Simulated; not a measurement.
# Cu(111) + 1 layer Rh(111) / 4.0 Å vacuum / Cu(111): current against voltage

Aim: the current through Cu(111) + 1 layer Rh(111) / 4.0 Å vacuum / Cu(111) against voltage, with the density solved under bias.

Method: plane-wave DFT, PBE, PAW files; density and current solved under bias between two reservoirs (Landauer), atoms on ideal sites; PAW set soft_1.

**1. The structure**

The cell holds 25 atoms: 24 Cu and 1 Rh. Cell: a = 2.556 Å, b = 2.556 Å, c = 66.175 Å, α = 90.0°, β = 90.0°, γ = 120.0°. It derives from Cu and Rh. Regions: left lead, 13 atoms (12 Cu and 1 Rh); right lead, 12 atoms (12 Cu). Vacuum lies along c.

**2. Current against voltage**

The density is solved on a 9×9 mesh with one point along the slab's normal, since vacuum closes the cell; the transmission takes a finer 26×26 mesh, because tunnelling weighs small parts of the zone. The current is taken at 300 K, and the energy step of 0.036 eV resolves that Fermi function; the density is filled with the wider smearing of 0.1 eV, which the coarser mesh needs. The outer part of each lead acts as a reservoir. Both signs of the bias are run because the two electrodes differ.

input.yaml reads:

```yaml
crystal:
  lattice:
    - [2.5561627297, 0.0, 0.0]
    - [-1.2780813649, 2.2137018601, 0.0]
    - [0.0, 0.0, 66.1748179745]
  atoms:
    - { symbol: Cu, position: [0.0, 0.0, 0.1057804194] }
    - { symbol: Cu, position: [0.3333333333, 0.6666666667, 0.1373195788] }
    - { symbol: Cu, position: [0.6666666667, 0.3333333333, 0.1688587381] }
    - { symbol: Cu, position: [0.0, 0.0, 0.2003978975] }
    - { symbol: Cu, position: [0.3333333333, 0.6666666667, 0.2319370568] }
    - { symbol: Cu, position: [0.6666666667, 0.3333333333, 0.2634762162] }
    - { symbol: Cu, position: [0.0, 0.0, 0.2950153755] }
    - { symbol: Cu, position: [0.3333333333, 0.6666666667, 0.3265545349] }
    - { symbol: Cu, position: [0.6666666667, 0.3333333333, 0.3580936942] }
    - { symbol: Cu, position: [0.0, 0.0, 0.3896328536] }
    - { symbol: Cu, position: [0.3333333333, 0.6666666667, 0.4211720129] }
    - { symbol: Cu, position: [0.6666666667, 0.3333333333, 0.4527111723] }
    - { symbol: Rh, position: [0.0, 0.0, 0.4868428738] }
    - { symbol: Cu, position: [0.6666666667, 0.3333333333, 0.5472888277] }
    - { symbol: Cu, position: [0.0, 0.0, 0.5788279871] }
    - { symbol: Cu, position: [0.3333333333, 0.6666666667, 0.6103671464] }
    - { symbol: Cu, position: [0.6666666667, 0.3333333333, 0.6419063058] }
    - { symbol: Cu, position: [0.0, 0.0, 0.6734454651] }
    - { symbol: Cu, position: [0.3333333333, 0.6666666667, 0.7049846245] }
    - { symbol: Cu, position: [0.6666666667, 0.3333333333, 0.7365237838] }
    - { symbol: Cu, position: [0.0, 0.0, 0.7680629432] }
    - { symbol: Cu, position: [0.3333333333, 0.6666666667, 0.7996021025] }
    - { symbol: Cu, position: [0.6666666667, 0.3333333333, 0.8311412619] }
    - { symbol: Cu, position: [0.0, 0.0, 0.8626804212] }
    - { symbol: Cu, position: [0.3333333333, 0.6666666667, 0.8942195806] }
kpoints:
  mp_grid: { grid: [9, 9, 1] }
hamiltonian:
  xc: pbe
  pseudopotentials: { kind: paw, paw: { folder: soft_1 } }
scf:
  occupations: { method: fermi_dirac, width: 0.1 }
  max_iter: 80
output:
  current_voltage:
    leads: [[5, 6], [18, 19]]
    bias: [0.5, -0.5, 1.0, -1.0]
    kmesh: [26, 26]
    de: 0.036
    electrode_ends: [12, 13]
  write_potential: true
  write_density: true
  volumetric_format: npy
  elf: true
```

Started as:

```sh
> dft run input.yaml --threads 4 --pin off --max-ram 15360MiB --backend cpu --events-out ev --progress --plain --runs-dir out
```

Numbers of over 12 decimals in the logs are rounded to 6 here.

Output:

```text
Engine: dft, aarch64-unknown-linux-gnu
Pseudopotentials: kind: paw
Pseudopotential: Cu, paw, valence charge 19, recommended cutoff 420 eV (normal), soft_1/Cu.paw
Pseudopotential: Rh, paw, valence charge 17, recommended cutoff 420 eV (normal), soft_1/Rh.paw
Functional definition: PBE
  parameter kappa = 0.804
  parameter beta = 0.066725
  exchange = pbe_x(kappa = kappa, mu = beta*pi^2/3)
  correlation = pbe_c(beta = beta)
Crystal: 25 atoms, lattice volume = 374.456 Å³
Basis set: ecut = 420 eV, 7475 PW (Γ)
Bands: 284, of which v1, the nominal top of the filled ones, is band 237 counted from 1 (236 counted from 0)
Symmetry: 6 space group operations
Space group: P3m1 (ITA 156), of the structure as read, at distance tolerance 7.2e-5 Å
k-points: 12 of 81 (time reversal used)
Non-local potential: Cu, projectors of the file, l = 0: 3, l = 1: 2, l = 2: 3, l = 3: 1
Non-local potential: Rh, projectors of the file, l = 0: 3, l = 1: 2, l = 2: 2, l = 3: 1
PAW form: soft (Blöchl's): semilocal exchange-correlation on the pseudo side does not see the compensation charge
PAW one-centre angular grid: Cu, 590 points (default); XC on 64 Gauss nodes
PAW one-centre angular grid: Rh, 590 points (default); XC on 64 Gauss nodes
Initial wavefunctions: pseudopotential atomic-orbital guess
Functional: x = pbe(κ = 0.804, μ = 0.219515), c = pbe(β = 0.066725)
SCF iter   1: F=—  HF=-165428.647812 eV  |F-HF|=—  |Δ(HF+E_count)|=         —  Δρ=2.45e-1  dr2=3.09e2  ethr=3.10e-3  ⟨swp⟩=5.1  Hψ=11368  notcnv=0  defer=243
preconditioner: auto → LDOS  [metal: Δε(μ)=0.026 eV  Ē_g=8.902 eV  σ=0.100 eV  W_gap=0.06  n_scr=58 (ndim 8)  ℏωp=31.7 eV  f_vac=0.196  D(μ)=13.18/eV (n_scr^D=52)  β→1.0]
SCF iter   2: F=—  HF=-165562.866917 eV  |F-HF|=—  |Δ(HF+E_count)|=    1.34e2  Δρ=4.76e-1  dr2=6.44e2  ethr=3.10e-3  ⟨swp⟩=4.0  Hψ=10728  notcnv=0  defer=348  recentre
SCF iter   3: F=—  HF=-165407.222049 eV  |F-HF|=—  |Δ(HF+E_count)|=    1.56e2  Δρ=6.11e-2  dr2=2.33e1  ethr=3.10e-3  ⟨swp⟩=4.0  Hψ=8941  notcnv=0  defer=373
SCF iter   4: F=—  HF=-165405.723817 eV  |F-HF|=—  |Δ(HF+E_count)|=    1.50e0  Δρ=2.76e-2  dr2=2.10e0  ethr=3.10e-3  ⟨swp⟩=2.5  Hψ=5283  notcnv=0  defer=358
SCF iter   5: F=—  HF=-165405.513509 eV  |F-HF|=—  |Δ(HF+E_count)|=   2.10e-1  Δρ=1.15e-2  dr2=4.37e-1  ethr=4.44e-4  ⟨swp⟩=2.0  Hψ=6464  notcnv=0  defer=362
SCF iter   6: F=—  HF=-165405.483443 eV  |F-HF|=—  |Δ(HF+E_count)|=   3.01e-2  Δρ=3.60e-3  dr2=9.30e-2  ethr=9.24e-5  ⟨swp⟩=2.0  Hψ=4615  notcnv=0  defer=362
SCF iter   7: F=—  HF=-165405.498577 eV  |F-HF|=—  |Δ(HF+E_count)|=   1.51e-2  Δρ=3.77e-3  dr2=3.20e-2  ethr=1.97e-5  ⟨swp⟩=2.0  Hψ=4708  notcnv=0  defer=362
SCF iter   8: F=—  HF=-165405.493640 eV  |F-HF|=—  |Δ(HF+E_count)|=   4.94e-3  Δρ=4.07e-4  dr2=2.06e-3  ethr=6.76e-6  ⟨swp⟩=2.0  Hψ=4979  notcnv=0  defer=362
SCF iter   9: F=—  HF=-165405.493582 eV  |F-HF|=—  |Δ(HF+E_count)|=   5.78e-5  Δρ=2.57e-4  dr2=6.44e-4  ethr=4.35e-7  ⟨swp⟩=2.0  Hψ=4579  notcnv=0  defer=362
SCF iter  10: F=—  HF=-165405.493627 eV  |F-HF|=—  |Δ(HF+E_count)|=   4.52e-5  Δρ=2.30e-4  dr2=2.04e-4  ethr=1.36e-7  ⟨swp⟩=2.0  Hψ=4394  notcnv=0  defer=362
SCF iter  11: F=—  HF=-165405.493622 eV  |F-HF|=—  |Δ(HF+E_count)|=   4.72e-6  Δρ=6.63e-5  dr2=1.88e-5  ethr=4.31e-8  ⟨swp⟩=2.0  Hψ=4401  notcnv=0  defer=362
SCF iter  12: F=—  HF=-165405.493454 eV  |F-HF|=—  |Δ(HF+E_count)|=   1.68e-4  Δρ=3.27e-5  dr2=5.38e-6  ethr=3.97e-9  ⟨swp⟩=2.1  Hψ=4818  notcnv=0  defer=362
SCF iter  13: F=—  HF=-165405.493455 eV  |F-HF|=—  |Δ(HF+E_count)|=   8.11e-7  Δρ=1.63e-5  dr2=1.07e-6  ethr=1.14e-9  ⟨swp⟩=2.1  Hψ=4263  notcnv=0  defer=362
SCF iter  14: F=-165405.493455 eV  HF=-165405.493455 eV  |F-HF|=4.92e-8  |Δ(HF+E_count)|=   2.46e-7  Δρ=5.05e-6  dr2=9.18e-8  ethr=2.11e-11  ⟨swp⟩=12.1  Hψ=18640  notcnv=0
SCF 1 converged in 14 iterations: F = -165405.493455 eV  dr2 = 9.18e-8
  greatest PAW one-centre occupation: 1.000 electrons in one spin orbital (limit 2), on the Rh atom at site 12 (counted from 0), in its partial waves of l = 0
bias +0 V, iteration  1: dr2 6.47e-2 eV, mean Fermi level 12.2501 eV
bias +0 V, iteration  2: dr2 8.94e-3 eV, mean Fermi level 12.2487 eV
bias +0 V, iteration  3: dr2 2.17e-3 eV, mean Fermi level 12.2518 eV
bias +0 V, iteration  4: dr2 2.44e-4 eV, mean Fermi level 12.2525 eV
bias +0 V, iteration  5: dr2 1.18e-4 eV, mean Fermi level 12.2536 eV
bias +0 V, iteration  6: dr2 1.05e-5 eV, mean Fermi level 12.2537 eV
bias +0 V, iteration  7: dr2 2.96e-6 eV, mean Fermi level 12.2539 eV
bias +0 V, iteration  8: dr2 3.45e-7 eV, mean Fermi level 12.2540 eV
bias +0 V, iteration  9: dr2 2.41e-8 eV, mean Fermi level 12.2540 eV
bias +0.5 V, iteration  1: dr2 6.72e1 eV, mean Fermi level 12.2005 eV
bias +0.5 V, iteration  2: dr2 2.04e1 eV, mean Fermi level 12.2099 eV
bias +0.5 V, iteration  3: dr2 6.36e-1 eV, mean Fermi level 12.2455 eV
bias +0.5 V, iteration  4: dr2 6.85e-2 eV, mean Fermi level 12.2398 eV
bias +0.5 V, iteration  5: dr2 6.86e-3 eV, mean Fermi level 12.2416 eV
bias +0.5 V, iteration  6: dr2 3.48e-4 eV, mean Fermi level 12.2418 eV
bias +0.5 V, iteration  7: dr2 1.31e-4 eV, mean Fermi level 12.2422 eV
bias +0.5 V, iteration  8: dr2 2.31e-5 eV, mean Fermi level 12.2421 eV
bias +0.5 V, iteration  9: dr2 2.40e-6 eV, mean Fermi level 12.2421 eV
bias +0.5 V, iteration 10: dr2 3.09e-7 eV, mean Fermi level 12.2422 eV
bias +0.5 V, iteration 11: dr2 8.20e-8 eV, mean Fermi level 12.2422 eV
bias -0.5 V, iteration  1: dr2 3.77e-2 eV, mean Fermi level 12.2695 eV
bias -0.5 V, iteration  2: dr2 1.13e-2 eV, mean Fermi level 12.2647 eV
bias -0.5 V, iteration  3: dr2 2.60e-3 eV, mean Fermi level 12.2651 eV
bias -0.5 V, iteration  4: dr2 1.41e-4 eV, mean Fermi level 12.2638 eV
[...]
bias -1 V, iteration  5: dr2 2.85e-3 eV, mean Fermi level 12.2728 eV
bias -1 V, iteration  6: dr2 2.29e-4 eV, mean Fermi level 12.2702 eV
bias -1 V, iteration  7: dr2 1.16e-4 eV, mean Fermi level 12.2698 eV
bias -1 V, iteration  8: dr2 2.55e-5 eV, mean Fermi level 12.2699 eV
bias -1 V, iteration  9: dr2 6.74e-6 eV, mean Fermi level 12.2698 eV
bias -1 V, iteration 10: dr2 1.14e-6 eV, mean Fermi level 12.2698 eV
bias -1 V, iteration 11: dr2 1.25e-7 eV, mean Fermi level 12.2698 eV
bias -1 V, iteration 12: dr2 2.71e-8 eV, mean Fermi level 12.2698 eV
transmission: 252 of 2520 steps passed
transmission: 504 of 2520 steps passed
[...]
transmission: 2590 of 2590 steps passed
WARN: The output density's exchange-correlation potential varies sharply where the density is thin. Do not read a vacuum level from v_tot or v_xc, or from such a field of the output density. On a cell that repeats whose density bears no net charge and no dipole along the vacuum's axis use v_es (v_loc + v_h of the components); under efield.dipole_correction with no amplitude use v_es + v_field, which holds any externa [...]
SCF converged after 14 iterations
Free energy (F): -165405.493455 eV
Harris-Foulkes:  -165405.493455 eV  (|F-HF|=4.92e-8)
Internal energy: -165405.239581 eV  (E = F + TS)
E sigma→0 (E₀):  -165405.366518 eV
Entropy (-TS):   -0.253874 eV (-10.155 meV/atom)
Fermi energy:    12.245988 eV
--- Per-component energies (eV) ---
  E_band       = -10925.909429
  E_kinetic    = 6817.119916
  E_local      = -1195819.190598  (includes V_loc(G=0)·N_el)
  E_nonlocal   = 21666.084318
  E_hartree    = 588446.180677
  E_xc         = -1853.602170
  E_vxc        = -2385.749929  (∫ρ·V_xc dr)
  E_paw        = -47170.843298  (= ΣΔE_a)
  E_vpaw       = -18096.588640  (= ΣTr[D̂ρ^β])
  E_aug_tail   = 0.024300  (compensation charges beyond the density's cutoff)
  E_ewald      = 462508.987274
  E_smearing   = -0.253874  (= −TS)
  E_closure    = -0.000000  (closes the sum)
  Σ components = -165405.493455   (vs F -165405.493455, Δ=0.00e0)
--- Band table (eV; the first three rows and the last of 12) ---
  k-point 0: bands = [... 233 lower, 10.5556, 10.5677, 10.5677, 10.5994, 10.6446, 10.6446, 10.6471, 10.6471, ... 43 higher]
  k-point 1: bands = [... 233 lower, 10.5647, 10.5797, 10.6493, 10.6587, 10.6606, 10.6690, 10.7543, 10.7947, ... 43 higher]
  k-point 2: bands = [... 233 lower, 10.6676, 10.6757, 10.6938, 10.7951, 11.0296, 11.1679, 11.2316, 11.4544, ... 43 higher]
  k-point 11: bands = [... 233 lower, 15.5487, 15.5579, 15.5704, 15.5741, 15.6591, 15.6688, 15.6740, 15.6818, ... 43 higher]
--- Current–voltage curve ---
  leads      : [5, 6] from 7.00 to 29.96 and [18, 19] from 36.22 to 59.17 Å, reservoirs outside 21.61 and 44.57
  electrodes : end at 32.22 and 36.22 Å
  density    : 291 bands, filled at a thermal energy of 1.000e-1 eV; current at 300 K
  bias (V)   current (A)   every other point   every other energy   edges, levels   drop (V)   electrons moved   misfit (meV)   iterations
        +0      0.0000e0            0.0000e0             0.0000e0        0.0000e0     +0.000            0.00e0           44.1   9
      +0.5     4.2356e-6           4.0524e-6            4.2357e-6      2.4250e-12     +0.436           6.59e-3           42.5   11
      -0.5    -4.0684e-6          -4.2520e-6           -4.0685e-6      2.1436e-11     -0.448          -7.90e-3           45.9   9
        +1     9.2792e-6           9.1626e-6            9.2869e-6      1.6320e-11     +0.845           1.07e-2           45.1   13
        -1    -7.3013e-6          -7.4278e-6           -7.2997e-6      8.4735e-13     -0.900          -1.61e-2           48.0   12
  At 0 V the conductance is 8.1558e-6 S, 1.4413e14 S/m².
```

Run time: 17 min. Hardware: 4 threads of Arm Neoverse V1, shared host; peak memory 3.3 GiB; 64 min of CPU time.

Numbers from this step:

```yaml
free_energy: -165405.4935 eV
energy_at_zero_smearing: -165405.3665 eV
fermi_energy: 12.25 eV
conductance_at_0_v: 1.44e14 S/m²
conductance_at_0_v_per_cell: 0.1053 G₀
current_at_0p5_v: 4.24e-6 A
voltage_drop_at_0p5_v: 0.4363 V
current_at_minus_0p5_v: -4.07e-6 A
voltage_drop_at_minus_0p5_v: -0.4477 V
current_at_1_v: 9.28e-6 A
voltage_drop_at_1_v: 0.8448 V
current_at_minus_1_v: -7.30e-6 A
voltage_drop_at_minus_1_v: -0.9001 V
cell_area: 5.659 Å²
i_v_at_the_lowest_positive_bias_per_cell: 0.1093 G₀
```

Cell area 5.659 Å². Table of current through one cell, I by bias:

```csv
bias (V),"current through one cell, I (μA)"
-1.000,-7.30
-0.500,-4.07
0.000,0
0.500,4.24
1.000,9.28
```

Curves for up to five of the biases; the window between the two Fermi levels is ±V/2. Table of transmission per spin, zone mean by energy, zero at the mean Fermi level; read off at these points:

```csv
energy (eV),0 V,0.5 V,-0.5 V,1 V,-1 V
-0.792,-,-,-,0.158,0.0829
-0.720,-,-,-,0.147,0.0821
-0.648,-,-,-,0.139,0.0832
-0.540,-,0.149,0.0918,0.142,0.0719
-0.468,-,0.125,0.0914,0.138,0.0855
-0.396,-,0.109,0.0950,0.131,0.0957
-0.324,-,0.118,0.0849,0.142,0.0949
-0.252,0.101,0.112,0.0955,0.126,0.0976
-0.180,0.106,0.109,0.0983,0.113,0.0967
-0.144,0.103,0.112,0.109,0.111,0.0957
-0.072,0.0914,0.109,0.117,0.125,0.0935
0.000,0.106,0.109,0.113,0.112,0.0905
0.072,0.121,0.111,0.107,0.115,0.0909
0.144,0.111,0.0981,0.105,0.112,0.0925
0.180,0.120,0.106,0.103,0.111,0.0933
0.252,0.118,0.111,0.100,0.115,0.0951
0.324,-,0.123,0.101,0.111,0.0974
0.396,-,0.125,0.103,0.105,0.0983
0.468,-,0.121,0.105,0.111,0.0973
0.540,-,0.119,0.108,0.123,0.0974
0.648,-,-,-,0.124,0.0982
0.720,-,-,-,0.118,0.0969
0.792,-,-,-,0.115,0.0970
```

Table of open channels of the leads at 0 V, zone mean by energy, zero at the Fermi level:

```csv
energy (eV),channels left,channels right
-0.288,0.786,0.786
-0.252,0.786,0.786
-0.216,0.786,0.786
-0.180,0.786,0.786
-0.144,0.786,0.786
-0.108,0.786,0.786
-0.072,0.786,0.786
-0.036,0.803,0.803
0.000,0.803,0.803
0.036,0.803,0.803
0.072,0.786,0.786
0.108,0.786,0.786
0.144,0.786,0.803
0.180,0.803,0.803
0.216,0.803,0.803
0.252,0.848,0.848
0.288,0.839,0.839
```

Table of Hartree potential energy less that at 0 V, planar mean by z:

```csv
z (Å),0.5 V (eV),-0.5 V (eV),1 V (eV),-1 V (eV)
0.0,-0.0076,0.0108,-0.0164,0.022
2.5,0.103,-0.102,0.205,-0.206
5.0,0.209,-0.209,0.414,-0.421
7.5,0.236,-0.237,0.467,-0.481
10.0,0.231,-0.234,0.455,-0.473
12.5,0.225,-0.230,0.441,-0.465
15.0,0.220,-0.226,0.428,-0.460
17.5,0.212,-0.220,0.409,-0.447
20.0,0.211,-0.219,0.407,-0.443
22.5,0.206,-0.216,0.396,-0.435
25.0,0.203,-0.214,0.391,-0.432
27.5,0.205,-0.217,0.394,-0.440
30.0,0.193,-0.209,0.367,-0.422
32.5,0.212,-0.213,0.419,-0.433
35.0,-0.117,0.167,-0.157,0.379
37.5,-0.195,0.218,-0.345,0.455
40.0,-0.219,0.227,-0.414,0.463
42.5,-0.227,0.228,-0.441,0.457
45.0,-0.234,0.234,-0.458,0.465
47.5,-0.230,0.233,-0.453,0.462
50.0,-0.235,0.237,-0.468,0.470
52.5,-0.245,0.246,-0.491,0.488
55.0,-0.251,0.252,-0.501,0.501
57.5,-0.253,0.255,-0.509,0.509
60.0,-0.254,0.256,-0.507,0.513
62.5,-0.171,0.176,-0.340,0.356
65.0,-0.0598,0.0638,-0.120,0.129
```

ELF in the ca plane at fractional y = 0.000, with atoms of Cu and Rh within 0.2 Å of it. It is the smooth field of the valence electrons, not physical close to the nuclei.

Values, 5 rows by 16 columns, each cell a mean:
```
0.22 0.23 0.25 0.20 0.24 0.22 0.22 0.23 0.41 0.65 0.23 0.08 0.22 0.24 0.19 0.28
0.17 0.19 0.18 0.19 0.18 0.18 0.19 0.17 0.26 0.36 0.19 0.07 0.16 0.17 0.20 0.17
0.16 0.18 0.22 0.22 0.17 0.17 0.18 0.16 0.23 0.25 0.20 0.07 0.15 0.16 0.21 0.20
0.18 0.20 0.17 0.18 0.20 0.19 0.19 0.18 0.31 0.49 0.20 0.07 0.18 0.18 0.19 0.17
0.24 0.25 0.35 0.24 0.27 0.24 0.23 0.27 0.44 0.70 0.25 0.08 0.24 0.28 0.18 0.44
```
Columns run along c (16.0 Å, from fractional 0.35 to 0.59 of the cell), rows up along a (2.6 Å). Atoms in or near the plane, at fractional coordinates: Cu at (0.39, 0.00), Rh at (0.49, 0.00), Cu at (0.58, 0.00).

Valence density in the ca plane at fractional y = 0.000, with atoms of Cu and Rh within 0.2 Å of it. It is the smooth field of the valence electrons, not physical close to the nuclei.

Ten steps, logarithmic in the rise over the least value, from '0' (0 e/Å³) to '9' (59 e/Å³), each cell a mean:
```
00000148841000000000001356531000000000003786
00100024420000000001000244420000000010001453
01110001100011100011100112210000000111000111
12210000000012210112100011100000000121000000
11210001100012110012100011100000000121000010
01100013310001100011000134310000000011001232
00000147731000000000001256531000000000002675
00000159951000000000001356641000000000003897
```
Columns run along c (16.0 Å, from fractional 0.35 to 0.59 of the cell), rows up along a (2.6 Å). Atoms in or near the plane, at fractional coordinates: Cu at (0.39, 0.00), Rh at (0.49, 0.00), Cu at (0.58, 0.00).

Electrostatic potential energy in the ca plane at fractional y = 0.000, with atoms of Cu and Rh within 0.2 Å of it. With pseudopotentials it is smooth inside the atoms' cores, unlike the true potential.

Values in eV, 5 rows by 16 columns, each cell a mean:
```
 12  12 -31 -18  12  13  13  13 -11 -49   7  17  15  12   0 -43
  3   9   2   6   5   6   7   5   7  -9  14  17  11   1  10  -1
 -4   6  11  12   1   1   3  -1  12   8  15  17   9  -6  12  11
  8  10 -10  -2   9  10  10   9   0 -27  12  17  13   7   7 -17
 13  12 -38 -25  13  14  14  14 -16 -54   5  17  15  13  -4 -52
```
Columns run along c (16.0 Å, from fractional 0.35 to 0.59 of the cell; values clipped at the 3rd and 97th percentile), rows up along a (2.6 Å). Atoms in or near the plane, at fractional coordinates: Cu at (0.39, 0.00), Rh at (0.49, 0.00), Cu at (0.58, 0.00).

The biased cycles converged, and the potential of a lead differs from one period to the next by at most 48 meV, within some hundredths of an eV as wanted.

By hand: at 1 V the transmission averages 0.119 per spin between −V/2 and V/2, so I ≈ G0 T V = 7.748×10⁻⁵ S × 0.119 × 1 V = 9.2e-6 A, against 9.3e-6 A from the program's sum.

**3. Differences of the sweep**

This step: plane-wave DFT, PBE, PAW files; density and current solved under bias between two reservoirs (Landauer), differences of the sweep; PAW set soft_1.

Table of dI/dV by differences by bias:

```csv
bias (V),dI/dV by differences (G0 a cell)
-0.750,0.0835
-0.250,0.105
0.250,0.109
0.750,0.130
```

Rectification, by row:

```csv
|V| (V),I(+V) / |I(-V)|
0.5,1.041
1,1.271
```

**4. Results**

| Quantity | Value |
| --- | --- |
| conductance at 0 V | 1.4e14 S/m² |
| current density at -1 V | -1.29e14 A/m² |
| current density at -0.5 V | -7.19e13 A/m² |
| current density at 0.5 V | 7.49e13 A/m² |
| current density at 1 V | 1.64e14 A/m² |
| voltage drop at 1 V | 0.845 V |

In words: The junction passes 1.6e14 A/m² at 1 V and has a conductance of 1.4e14 S/m² at 0 V. With 0.11 G0 per surface cell the junction lies between tunnelling and contact. 84.5 % of the bias falls between the cuts in the two leads at 1 V, the rest at the reservoirs. From 0.5 to 1 V in size, I/V changes by a factor of 1.1 on the positive branch (near linear) and 0.90 on the negative one (near linear). At ±1 V the current is 1.3 times larger when the lower lead has the higher Fermi level, and the half mesh gives the same sense (1.2). On every other k-point the current differs by up to 4.5 % (at -0.5 V), a sign, though no proof, that the mesh serves. Rh(111) is compressed by 4.9 % in plane to fit Cu(111).

[Logs are printed without paths, hosts, clocks, repeated set-up lines and the standing remarks that a program may print on its own settings, such as how far it seeks lower states.]

[Hosts, paths, dates, database ids (printed as entryN), source tags and the programs' standing remarks are cut or masked in the printed files.]
